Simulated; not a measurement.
# 1T-HgF2 bilayer (AA) in a perpendicular field, part 2 of 4

Aim: how the 1T-HgF2 bilayer (AA) screens a field along its normal, and what the field does to its bands. A positive field points along +c.

Plane-wave DFT, PBEsol-D3(BJ), built-in PAW (the session's first sound run).

So far. Step 2 (Relaxation): The lattice constant a goes from 2.568 to 3.616 Å.

## (3) Atoms held, field 0

A sawtooth potential applies the field, turning back in the middle of the vacuum. With the dipole correction the typed value is the field outside the slab. The induced dipole is small, so the SCF threshold is tight.

The cell differs from the one that the last finished run ended in (c 45.185 → 23.908 Å).

Contents of input.yaml:

```yaml
crystal:
  lattice:
    - [3.6164581123, 0.0, 0.0]
    - [-1.8082290561, 3.131944597, 0.0]
    - [0.0, 0.0, 23.9082307258]
  atoms:
    - { symbol: F, position: [0.6666666667, 0.3333333333, 0.3764393988] }
    - { symbol: Hg, position: [0.0, 0.0, 0.4181286572] }
    - { symbol: F, position: [0.3333333333, 0.6666666667, 0.4590087459] }
    - { symbol: F, position: [0.6666666667, 0.3333333333, 0.5409912541] }
    - { symbol: Hg, position: [0.0, 0.0, 0.5818713428] }
    - { symbol: F, position: [0.3333333333, 0.6666666667, 0.6235606012] }
kpoints:
  mp_grid: { grid: [18, 18, 1] }
  band_path:
    path: [[0, 0, 0], [0.5, 0, 0], [0.33333333, 0.33333333, 0], [0, 0, 0]]
    npoints: 16
hamiltonian:
  xc: pbesol
  dispersion: d3bj
scf:
  occupations: { method: fermi_dirac, width: 0.02585 }
  convergence: { dr2_threshold: 1.0e-10 }
efield:
  axis: 3
  dipole_correction: true
  ramp_position: 0.97
  ramp_width: 0.06
  amplitude: 0
output:
  dos: { projected: true, e_range: [-6, 5] }
  bader: true
  write_potential: true
  write_density: true
  volumetric_format: npy
  elf: true
```

Started as:

```
$ dft run input.yaml --threads 4 --pin off --max-ram 6144MiB --backend cpu --events-out ev --progress --plain --runs-dir out
```

Numbers of over 12 decimals in the logs are rounded to 6 here.

What it wrote:

```text
[...]
Crystal: 6 atoms, lattice volume = 270.798 Å³
Basis set: ecut = 420 eV, 5203 PW (Γ)
Bands: 41, of which v1, the nominal top of the filled ones, is band 34 counted from 1 (33 counted from 0)
Symmetry: 6 space group operations
k-points: 37 of 324 (time reversal used)
[...]
SCF iter   1: F=—  HF=-30535.171395 eV  |F-HF|=—  |Δ(HF+E_count)|=         —  Δρ=8.74e-3  dr2=1.48e-1  ethr=1.77e-3  p=0.000 e·Å  D=1.71e-13 V/Å  ΔV_dip=-0.00 eV  dr2_dipole=1.55e-10  V_vac-E_F(+/−)=7.21/7.21 eV  ⟨swp⟩=8.7  Hψ=7135  notcnv=0  defer=1
efield: sawtooth ramp at fractional position 0.9700 (set: `efield.ramp_position`, or a place that a band, a saddle search or an elastic batch's reference lends), width 0.0600; the density the first Hamiltonian is built on has a dipole p = 0.000 e·Å; the dipole correction subtracts the counter field D = 1.71e-13 V/Å, which shifts the + side's vacuum level by -0.00 eV against the − side's; the planar-averaged density in the ramp window peaks in size at 6.5e-6 e/Å³
[...]
SCF iter   2: F=—  HF=-30535.137214 eV  |F-HF|=—  |Δ(HF+E_count)|=   3.42e-2  Δρ=3.15e-3  dr2=1.42e-2  ethr=2.17e-4  p=-0.000 e·Å  D=-3.42e-6 V/Å  ΔV_dip=0.00 eV  dr2_dipole=1.00e-10  V_vac-E_F(+/−)=7.32/7.32 eV  ⟨swp⟩=2.4  Hψ=2962  notcnv=0  defer=87
[...]
SCF iter  11: F=-30535.134589 eV  HF=-30535.134589 eV  |F-HF|=3.64e-12  |Δ(HF+E_count)|=    0.00e0  Δρ=8.01e-8  dr2=1.26e-11  ethr=1.00e-12  p=0.000 e·Å  D=7.35e-8 V/Å  ΔV_dip=-0.00 eV  dr2_dipole=3.05e-13  V_vac-E_F(+/−)=7.29/7.29 eV  ⟨swp⟩=2.8  Hψ=2671  notcnv=0
SCF 1 converged in 11 iterations: F = -30535.134589 eV  dr2 = 1.26e-11
[...]
NSCF: frozen V_eff on 49 k-points
efield: sawtooth ramp at fractional position 0.9700 (kept from the solve that this one continues, or follows in the run), width 0.0600; the density the first Hamiltonian is built on has a dipole p = 0.000 e·Å; the dipole correction subtracts the counter field D = 7.35e-8 V/Å, which shifts the + side's vacuum level by -0.00 eV against the − side's; the planar-averaged density in the ramp window peaks in size at 6.2e-6 e/Å³
[...]
SCF converged after 11 iterations
Free energy (F): -30535.134589 eV
[...]
Internal energy: -30535.134589 eV  (E = F + TS)
E sigma→0 (E₀):  -30535.134589 eV
Fermi energy:    -2.524113 eV
Dipole field:    D = -0.000001 V/Å  (p = -0.000001 e·Å, saw-weighted, corrected)
Work function:   Φ+ = 7.2899 eV   Φ− = 7.2900 eV
Levels:          The Fermi level and band energies are counted from a zero that moves with the ramp; work functions are not
[...]
--- Band table (eV; the first three rows and the last of 37) ---
  k-point 0: bands = [... 30 lower, -3.3237, -3.3237, -3.2142, -3.2142, -1.8873, -0.8722, 2.9285, 4.0468, ... 3 higher]
  k-point 1: bands = [... 30 lower, -3.3681, -3.3392, -3.2746, -3.2271, -1.7902, -0.8125, 2.9906, 4.0989, ... 3 higher]
  k-point 2: bands = [... 30 lower, -3.4862, -3.4424, -3.3802, -3.2622, -1.5165, -0.6389, 3.1675, 4.2504, ... 3 higher]
  k-point 36: bands = [... 30 lower, -4.1258, -4.1258, -3.8397, -3.8397, 1.5831, 1.8466, 5.6934, 6.5389, ... 3 higher]
--- Bader charges: 6 sites ---
  site symbol  charge [e]  shift [e]
     0      F     -0.6229     0.0014
     1     Hg      1.2428     0.0029
     2      F     -0.6199     0.0015
     3      F     -0.6199     0.0015
     4     Hg      1.2428     0.0029
     5      F     -0.6229     0.0014
  estimated error of the sums over rays = 2.9e-4 e
```

Wall time 18 s (4 threads of Intel Xeon Platinum 8488C (Sapphire Rapids), shared host); peak memory 0.86 GiB.

Numbers from this step:

```yaml
gap_on_the_k_mesh: 1.327 eV
dipole_along_the_normal: -8.45e-7 e·Å
gap_along_the_path: 1.327 eV
smallest_direct_gap_along_the_path: 1.327 eV
ionisation_energy_upper_face: 7.980 eV
electron_affinity_upper_face: 6.653 eV
gap_the_smaller_of_path_and_mesh: 1.327 eV
```

Running mean over a fixed 2.5 Å (it still follows the layers) of the planar mean; the ramp of the sawtooth is left out. Electron's electrostatic potential energy less the Fermi level against z:

z (Å), electron's electrostatic potential energy less the Fermi level (eV) and a bar from the least value:
```
        3       7.29 ##############################
        4       7.29 ##############################
        5       7.29 ##############################
        6       7.29 ##############################
        7       7.18 ##############################
        8       4.57 #######################
        9      -1.03 #########
       10      -4.76 
       11      -1.11 #########
       12       1.58 ################
       13      -1.57 ########
       14      -4.71 
       15      -0.51 ###########
       16       5.00 ########################
       17       7.21 ##############################
       18       7.29 ##############################
       19       7.29 ##############################
       20       7.29 ##############################
```

The density of states has structure finer than the step of the table below, so its rows give means over 0.25 eV, whole bins alone (the curve runs from -6 to 2.63 eV). Peaks (eV: height): -5.750: 17.6, -5.500: 19.9, -4.900: 18.3, -4.540: 18.8, -2.990: 19.9, -2.530: 20.2, -1.640: 20.3.

Density of states against energy, zero at the Fermi level of the run, which the smearing sets inside the gap; means over each step:

| energy (eV) | density of states (states/eV a cell) |
| --- | --- |
| -5.75 | 14.0 |
| -5.50 | 10.4 |
| -5.25 | 4.26 |
| -5.00 | 8.31 |
| -4.75 | 12.0 |
| -4.50 | 13.3 |
| -4.25 | 7.10 |
| -4.00 | 4.48 |
| -3.75 | 7.28 |
| -3.50 | 5.45 |
| -3.25 | 8.04 |
| -3.00 | 12.9 |
| -2.75 | 9.18 |
| -2.50 | 8.75 |
| -2.25 | 2.63 |
| -2.00 | 0 |
| -1.75 | 5.27 |
| -1.50 | 6.71 |
| -1.25 | 5.60 |
| -1.00 | 10.8 |
| -0.75 | 2.83 |
| -0.50 | 0 |
| -0.25 | 0 |
| 0.00 | 0 |
| 0.25 | 0 |
| 0.50 | 1.3e-4 |
| 0.75 | 0.204 |
| 1.00 | 0.258 |
| 1.25 | 0.282 |
| 1.50 | 0.303 |
| 1.75 | 0.644 |
| 2.00 | 0.769 |
| 2.25 | 0.837 |
| 2.50 | 0.909 |

Projected DOS per atom over height of the atomic layer and energy from the Fermi level. Layers: F Hg F F Hg F from below.

Ten even steps from '0' (0.00 states/eV) to '9' (5.21 states/eV), each cell a mean:
```
000000
000000
000000
000000
000000
000000
000000
000000
000000
222222
222222
000000
101101
414414
424424
111111
131131
050050
191191
141141
141141
272272
```
Columns: height of the atomic layer (Å) from 9 to 14.9 (not evenly spaced); rows upwards: energy from the Fermi level (eV) from -5.96 to 2.59.

Electronic bands along the path, in eV, zero at the Fermi level of the run, which the smearing sets inside the gap:

| point | band 31 | band 32 | band 33 | band 34 | band 35 | band 36 | band 37 | band 38 |
| --- | --- | --- | --- | --- | --- | --- | --- | --- |
| Γ | -0.80 | -0.80 | -0.69 | -0.69 | 0.64 | 1.65 | 5.45 | 6.57 |
| halfway | -1.56 | -1.29 | -0.98 | -0.85 | 2.16 | 2.70 | 6.47 | 7.50 |
| M | -1.58 | -1.56 | -0.98 | -0.87 | 3.85 | 4.02 | 7.29 | 7.38 |
| halfway | -1.64 | -1.54 | -1.17 | -1.10 | 3.96 | 4.18 | 7.81 | 7.82 |
| K | -1.60 | -1.60 | -1.32 | -1.32 | 4.11 | 4.37 | 8.22 | 9.06 |
| halfway | -1.67 | -1.34 | -1.11 | -0.96 | 2.54 | 2.99 | 6.76 | 7.78 |
| Γ | -0.80 | -0.80 | -0.69 | -0.69 | 0.64 | 1.65 | 5.45 | 6.57 |

Electrostatic potential energy in the ca plane at fractional y = 0.000, with atoms of Hg within 0.2 Å of it. With pseudopotentials it is smooth inside the atoms' cores, unlike the true potential.

Ten even steps from '0' (-46 eV) to '9' (5 eV), each cell a mean:
```
99999999999999999999850000589998400016899999
99999999999999999999974114799999731248999999
99999999999999999999998778999999987789999999
99999999999999999999999999999999999999999999
99999999999999999999999999999999999999999999
99999999999999999999999889999999988899999999
99999999999999999999986446899999864578999999
99999999999999999999862002689998610027999999
99999999999999999999850000489998300005899999
```
Columns run along c (16.0 Å, from fractional 0.06 to 0.73 of the cell; values clipped at the 3rd and 97th percentile), rows up along a (3.6 Å). Atoms in or near the plane, at fractional coordinates: Hg at (0.42, 0.00), Hg at (0.58, 0.00).

Valence density in the ca plane at fractional y = 0.000, with atoms of Hg within 0.2 Å of it. It is the smooth field of the valence electrons, not physical close to the nuclei.

Ten steps, logarithmic in the rise over the least value, from '0' (0 e/Å³) to '9' (15 e/Å³), each cell a mean:
```
00000000000000000000147997410002589974100000
00000000000000000000125775310001357652100000
00000000000000000000112332110001123321000000
00000000000000000000111111110001111111100000
00000000000000000000111111110001111111100000
00000000000000000000111111110001112111100000
00000000000000000000123553210001245431000000
00000000000000000000136886310001478863100000
00000000000000000000148998520002589974100000
```
Columns run along c (16.0 Å, from fractional 0.06 to 0.73 of the cell), rows up along a (3.6 Å). Atoms in or near the plane, at fractional coordinates: Hg at (0.42, 0.00), Hg at (0.58, 0.00).

ELF in the ca plane at fractional y = 0.000, with atoms of Hg within 0.2 Å of it. It is the smooth field of the valence electrons, not physical close to the nuclei.

Ten even steps from '0' (0.00) to '9' (0.67), each cell a mean:
```
00000000000000000001357887530013678875200000
00000000000000000000135665310001367653100000
00000000000000000001112332110001123321100000
00000000000000000013331111331013311123321000
00000000000000000013542002441014410024531000
00000000000000000011221111220002211112210000
00000000000000000000123553210001245431100000
00000000000000000000247777420002577764200000
00000000000000000001367997631013679975310000
```
Columns run along c (16.0 Å, from fractional 0.06 to 0.73 of the cell), rows up along a (3.6 Å). Atoms in or near the plane, at fractional coordinates: Hg at (0.42, 0.00), Hg at (0.58, 0.00).

The gap is 1.33 eV, with the valence edge 7.98 eV and the conduction edge 6.65 eV under the upper vacuum level. Spin-orbit coupling, left out in this run, matters for the bands of elements this heavy.

## (4) Atoms held, field 0.1 V/Å

Edit input.yaml of step 3 so:

```diff
@@ -28,6 +28,4 @@
   ramp_width: 0.06
-  amplitude: 0
+  amplitude: 0.1
 output:
-  dos: { projected: true, e_range: [-6, 5] }
-  bader: true
   write_potential: true
@@ -35,2 +33 @@
   volumetric_format: npy
-  elf: true
```

What it wrote:

```text
[...]
Crystal: 6 atoms, lattice volume = 270.798 Å³
Basis set: ecut = 420 eV, 5203 PW (Γ)
Bands: 41, of which v1, the nominal top of the filled ones, is band 34 counted from 1 (33 counted from 0)
Symmetry: 6 space group operations
k-points: 37 of 324 (time reversal used)
[...]
k-point 0: bands = [... 30 lower, -3.3559, -3.3559, -3.1822, -3.1822, -1.8919, -0.8683, 2.9154, 3.9993, ... 3 higher]
  k-point 1: bands = [... 30 lower, -3.4032, -3.3709, -3.2397, -3.1955, -1.7950, -0.8084, 2.9771, 4.0502, ... 3 higher]
  k-point 2: bands = [... 30 lower, -3.5342, -3.4109, -3.3945, -3.2317, -1.5218, -0.6343, 3.1532, 4.1989, ... 3 higher]
  k-point 36: bands = [... 30 lower, -4.1452, -4.1358, -3.8346, -3.8152, 1.5671, 1.8620, 5.6894, 6.5027, ... 3 higher]
[key lines of the parts left out:]
SCF converged after 13 iterations
Free energy (F): -30535.136183 eV
Fermi energy:    -2.510600 eV
Dipole field:    D = 0.021312 V/Å  (p = 0.031894 e·Å, saw-weighted, corrected)
```

Wall time 11 s (4 threads); peak memory 0.84 GiB; 43 s of CPU time.

The dipole is 0.0319 e·Å, and the gap 1.290 eV.

## (5) Single point, field -0.1 V/Å

Edit input.yaml of step 4 so:

```diff
@@ -28,3 +28,3 @@
   ramp_width: 0.06
-  amplitude: 0.1
+  amplitude: -0.1
 output:
```

What it wrote:

```text
[...]
Crystal: 6 atoms, lattice volume = 270.798 Å³
Basis set: ecut = 420 eV, 5203 PW (Γ)
Bands: 41, of which v1, the nominal top of the filled ones, is band 34 counted from 1 (33 counted from 0)
Symmetry: 6 space group operations
k-points: 37 of 324 (time reversal used)
[...]
k-point 0: bands = [... 30 lower, -3.3559, -3.3559, -3.1822, -3.1822, -1.8919, -0.8683, 2.9154, 3.9993, ... 3 higher]
  k-point 1: bands = [... 30 lower, -3.4032, -3.3709, -3.2397, -3.1955, -1.7950, -0.8084, 2.9771, 4.0502, ... 3 higher]
  k-point 2: bands = [... 30 lower, -3.5342, -3.4109, -3.3945, -3.2317, -1.5218, -0.6343, 3.1532, 4.1989, ... 3 higher]
  k-point 36: bands = [... 30 lower, -4.1452, -4.1358, -3.8346, -3.8152, 1.5671, 1.8620, 5.6894, 6.5027, ... 3 higher]
[key lines of the parts left out:]
SCF converged after 13 iterations
Free energy (F): -30535.136183 eV
Fermi energy:    -2.510600 eV
Dipole field:    D = -0.021312 V/Å  (p = -0.031894 e·Å, saw-weighted, corrected)
```

The job ended after 12 s (4 threads; peak memory 0.84 GiB).

The dipole is -0.0319 e·Å, and the gap 1.290 eV.

## (6) Atoms held, field 0.2 V/Å

Edit input.yaml of step 5 so:

```diff
@@ -28,3 +28,3 @@
   ramp_width: 0.06
-  amplitude: -0.1
+  amplitude: 0.2
 output:
```

What it wrote:

```text
[...]
Crystal: 6 atoms, lattice volume = 270.798 Å³
Basis set: ecut = 420 eV, 5203 PW (Γ)
Bands: 41, of which v1, the nominal top of the filled ones, is band 34 counted from 1 (33 counted from 0)
Symmetry: 6 space group operations
k-points: 37 of 324 (time reversal used)
[...]
k-point 0: bands = [... 30 lower, -3.4148, -3.4148, -3.1240, -3.1240, -1.9053, -0.8568, 2.8730, 3.7468, ... 3 higher]
  k-point 1: bands = [... 30 lower, -3.4637, -3.4295, -3.1797, -3.1376, -1.8089, -0.7964, 2.9337, 3.7956, ... 3 higher]
  k-point 2: bands = [... 30 lower, -3.5987, -3.4687, -3.3302, -3.1746, -1.5373, -0.6208, 3.1069, 3.9405, ... 3 higher]
  k-point 36: bands = [... 30 lower, -4.1847, -4.1714, -3.8036, -3.7705, 1.5269, 1.9003, 5.6773, 6.4495, ... 3 higher]
[key lines of the parts left out:]
SCF converged after 13 iterations
Free energy (F): -30535.140968 eV
Fermi energy:    -2.488289 eV
Dipole field:    D = 0.042639 V/Å  (p = 0.063810 e·Å, saw-weighted, corrected)
```

Run time: 11 s. Hardware: 4 threads; peak memory 0.83 GiB; 43 s of CPU time.

The dipole is 0.0638 e·Å, and the gap 1.219 eV.

## (7) Single point, field -0.2 V/Å

Edit input.yaml of step 6 so:

```diff
@@ -28,3 +28,3 @@
   ramp_width: 0.06
-  amplitude: 0.2
+  amplitude: -0.2
 output:
```

What it wrote:

```text
[...]
Crystal: 6 atoms, lattice volume = 270.798 Å³
Basis set: ecut = 420 eV, 5203 PW (Γ)
Bands: 41, of which v1, the nominal top of the filled ones, is band 34 counted from 1 (33 counted from 0)
Symmetry: 6 space group operations
k-points: 37 of 324 (time reversal used)
[...]
k-point 0: bands = [... 30 lower, -3.4148, -3.4148, -3.1240, -3.1240, -1.9054, -0.8568, 2.8730, 3.7468, ... 3 higher]
  k-point 1: bands = [... 30 lower, -3.4638, -3.4295, -3.1797, -3.1376, -1.8089, -0.7964, 2.9337, 3.7956, ... 3 higher]
  k-point 2: bands = [... 30 lower, -3.5987, -3.4687, -3.3302, -3.1746, -1.5373, -0.6208, 3.1069, 3.9405, ... 3 higher]
  k-point 36: bands = [... 30 lower, -4.1847, -4.1714, -3.8036, -3.7705, 1.5269, 1.9003, 5.6773, 6.4494, ... 3 higher]
[key lines of the parts left out:]
SCF converged after 13 iterations
Free energy (F): -30535.140968 eV
Fermi energy:    -2.488289 eV
Dipole field:    D = -0.042639 V/Å  (p = -0.063810 e·Å, saw-weighted, corrected)
```

Run time: 11 s. Hardware: 4 threads; peak memory 0.85 GiB.

The dipole is -0.0638 e·Å, and the gap 1.219 eV.

## (8) Single point, field 0.35 V/Å

Edit input.yaml of step 7 so:

```diff
@@ -28,4 +28,6 @@
   ramp_width: 0.06
-  amplitude: -0.2
+  amplitude: 0.35
 output:
+  dos: { projected: true, e_range: [-6, 5] }
+  bader: true
   write_potential: true
@@ -33 +35,2 @@
   volumetric_format: npy
+  elf: true
```

What it wrote:

```text
[...]
Crystal: 6 atoms, lattice volume = 270.798 Å³
Basis set: ecut = 420 eV, 5203 PW (Γ)
Bands: 41, of which v1, the nominal top of the filled ones, is band 34 counted from 1 (33 counted from 0)
Symmetry: 6 space group operations
k-points: 37 of 324 (time reversal used)
[...]
k-point 36: bands = [... 30 lower, -4.2611, -4.2495, -3.7322, -3.6860, 1.4453, 1.9769, 5.6441, 6.3474, ... 3 higher]
--- Bader charges: 6 sites ---
  site symbol  charge [e]  shift [e]
     0      F     -0.6316     0.0014
     1     Hg      1.2413     0.0029
     2      F     -0.6152     0.0015
     3      F     -0.6243     0.0015
     4     Hg      1.2439     0.0029
     5      F     -0.6141     0.0014
  estimated error of the sums over rays = 2.9e-4 e
[key lines of the parts left out:]
SCF converged after 13 iterations
Free energy (F): -30535.154135 eV
Fermi energy:    -2.458535 eV
Dipole field:    D = 0.074688 V/Å  (p = 0.111772 e·Å, saw-weighted, corrected)
```

The job ended after 19 s (4 threads; peak memory 0.84 GiB; 75 s of CPU time).

The dipole is 0.112 e·Å, and the gap 1.088 eV.

## (9) Response, atoms held

This step: plane-wave DFT, PBEsol-D3(BJ), built-in PAW; response to a field along the normal, atoms held.

The dipoles give the slope, and the difference of two potentials shows where the field is screened.

This step gave:

```
equivalent conductor thickness p/(ε₀AE) : 5.095 Å
distance between the outer atoms        : 5.908 Å
```

Dipole of the cell against applied field:

| applied field (V/Å) | dipole of the cell (e·Å) |
| --- | --- |
| -0.200 | -0.0638 |
| -0.100 | -0.0319 |
| 0.000 | -8.5e-7 |
| 0.100 | 0.0319 |
| 0.200 | 0.0638 |
| 0.350 | 0.112 |

Local field over the applied field, running mean. From the potentials at -0.1 and 0.1 V/Å; running mean over 2.5 Å. Table of local field over applied field by z:

| z (Å) | local field over applied field |
| --- | --- |
| 5 | 1.000 |
| 6 | 0.996 |
| 7 | 0.952 |
| 8 | 0.745 |
| 9 | 0.426 |
| 10 | 0.245 |
| 11 | 0.350 |
| 12 | 0.437 |
| 13 | 0.335 |
| 14 | 0.248 |
| 15 | 0.454 |
| 16 | 0.772 |
| 17 | 0.961 |
| 18 | 0.997 |
| 19 | 1.000 |

Electrons, planar mean, per unit field. Table of induced electron density by z:

z (Å), induced electron density (e/Å³ per V/Å) and a bar from the least value:
```
     4.03    0.00000 ###############
     4.48    0.00000 ###############
     4.93    0.00000 ###############
     5.38    0.00000 ###############
     5.68    0.00001 ###############
     6.13    0.00002 ###############
     6.57    0.00006 ###############
     7.02    0.00021 ################
     7.47    0.00063 ##################
     7.92    0.00168 #######################
     8.37    0.00314 ##############################
     8.82    0.00195 ########################
     9.12    0.00289 #############################
     9.56    0.00044 #################
    10.01    0.00004 ###############
    10.46   -0.00060 ############
    10.91   -0.00219 #####
    11.36   -0.00194 ######
    11.80   -0.00083 ###########
    12.10    0.00083 ###################
    12.55    0.00194 ########################
    13.00    0.00219 #########################
    13.45    0.00060 ##################
    13.90   -0.00004 ###############
    14.34   -0.00044 #############
    14.79   -0.00289 #
    15.09   -0.00195 ######
    15.54   -0.00314 
    15.99   -0.00168 #######
    16.44   -0.00063 ############
    16.89   -0.00021 ##############
    17.33   -0.00006 ###############
    17.78   -0.00002 ###############
    18.23   -0.00001 ###############
    18.53    0.00000 ###############
    18.98    0.00000 ###############
    19.43    0.00000 ###############
    19.87    0.00000 ###############
```

The smaller of the gaps on the path and on the k-mesh, counted as 0 under 0.03 eV. Gap against applied field:

| applied field (V/Å) | gap (eV) |
| --- | --- |
| -0.200 | 1.22 |
| -0.100 | 1.29 |
| 0.000 | 1.33 |
| 0.100 | 1.29 |
| 0.200 | 1.22 |
| 0.350 | 1.09 |

By hand: between -0.1 and 0.1 V/Å the dipole changes by 0.06379 e·Å, a slope of 0.3189 e·Å²/V. A perfect conductor of thickness t has p = ε₀AEt, so t = 180.95 × 0.3189 / 11.327 = 5.10 Å (e/ε₀ = 180.95 V·Å, A in Å²).

The induced dipole is that of a conductor 5.10 Å thick.

(Part 2 of 4 ends here.)

[Logs are printed without paths, hosts, clocks, repeated set-up lines and the standing remarks that a program may print on its own settings, such as how far it seeks lower states.]

[Hosts, paths, dates, database ids (printed as entryN), source tags and the programs' standing remarks are cut or masked in the printed files.]

[Maps of the electrostatic potential energy from the program leave out the sawtooth potential of an applied field or a dipole correction, so their vacuum need not be flat; planar profiles and work functions include it.]
